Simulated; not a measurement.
Rows from a G0W0 calculation on Hf2CO2/Hf2CO2 (MXene multilayer) (G0W0 on PBE, plane waves, PAW; 6×6×1 mesh, 289 empty bands, screening to 45 eV), in eV. Spin-orbit coupling is left out.

| row | Σx | Σc | Vxc | Z |
| --- | --- | --- | --- | --- |
| A | -19.29 | 2.58 | -16.72 | 0.75 |
| B | -11.53 | -4.25 | -16.69 | 0.77 |
| C | -19.70 | 2.23 | -17.61 | 0.75 |
| D | -13.10 | -3.22 | -17.14 | 0.76 |
| E | -12.28 | -3.25 | -16.26 | 0.77 |
| F | -19.50 | 2.63 | -16.88 | 0.75 |

Which rows are filled states and which are empty ones, and how can one tell?

Filled: A, C and F. Empty: B, D and E. The sign of Σc tells: for a filled state bare exchange, which holds its interaction with itself, lies below Vxc (Σx − Vxc is -2.1 eV or lower here) and screening gives part back as a positive Σc. For an empty state Σx lies above Vxc (+4.0 eV or more) and the Coulomb hole leaves Σc negative.

Measured cost of this study's runs, whether or not they are used above (Hf2CO2, cutoff 420 eV), all on 4 threads of Arm Neoverse V2, shared host:

| run | level | atoms | k-mesh | empty bands | screening cutoff | frequencies | wall time |
| --- | --- | --- | --- | --- | --- | --- | --- |
| cell relaxation | PBE-D3(BJ) | 5 | 9×9×1 | – | – | – | 16 s |
| SCF and bands | PBE | 5 | 6×6×1 | – | – | – | 3.7 s |
| G0W0 | PBE | 5 | 6×6×1 | 205 | 45 eV | contour deformation | 38 s |
| SCF and bands | HSE06 | 5 | 6×6×1 | – | – | – | 57 s |
| SCF and bands | PBE, spin-orbit | 5 | 6×6×1 | – | – | – | 16 s |
| G0W0 | PBE | 5 | 6×6×1 | 84 | 25 eV | contour deformation | 17 s |
| cell relaxation | PBE-D3(BJ) | 10 | 9×9×1 | – | – | – | 2.2 min |
| SCF and bands | PBE | 10 | 6×6×1 | – | – | – | 11 s |
| SCF | PBE | 10 | 12×12×1 | – | – | – | 20 s |
| G0W0 | PBE | 10 | 6×6×1 | 289 | 45 eV | contour deformation | 2.8 min |
| SCF and bands | HSE06 | 10 | 6×6×1 | – | – | – | 2.7 min |
| SCF and bands | PBE, spin-orbit | 10 | 6×6×1 | – | – | – | 63 s |
| G0W0 | PBE | 10 | 6×6×1 | 119 | 25 eV | contour deformation | 75 s |

[Runs of the session that timed out or met a known fault of the program may be left out.]

[Cells called generated may have been cut or substituted from an entry of the Crystallography Open Database or the Materials Project.]

[Hosts, paths, dates, database ids (printed as entryN), source tags and the programs' standing remarks are cut or masked in the printed files.]
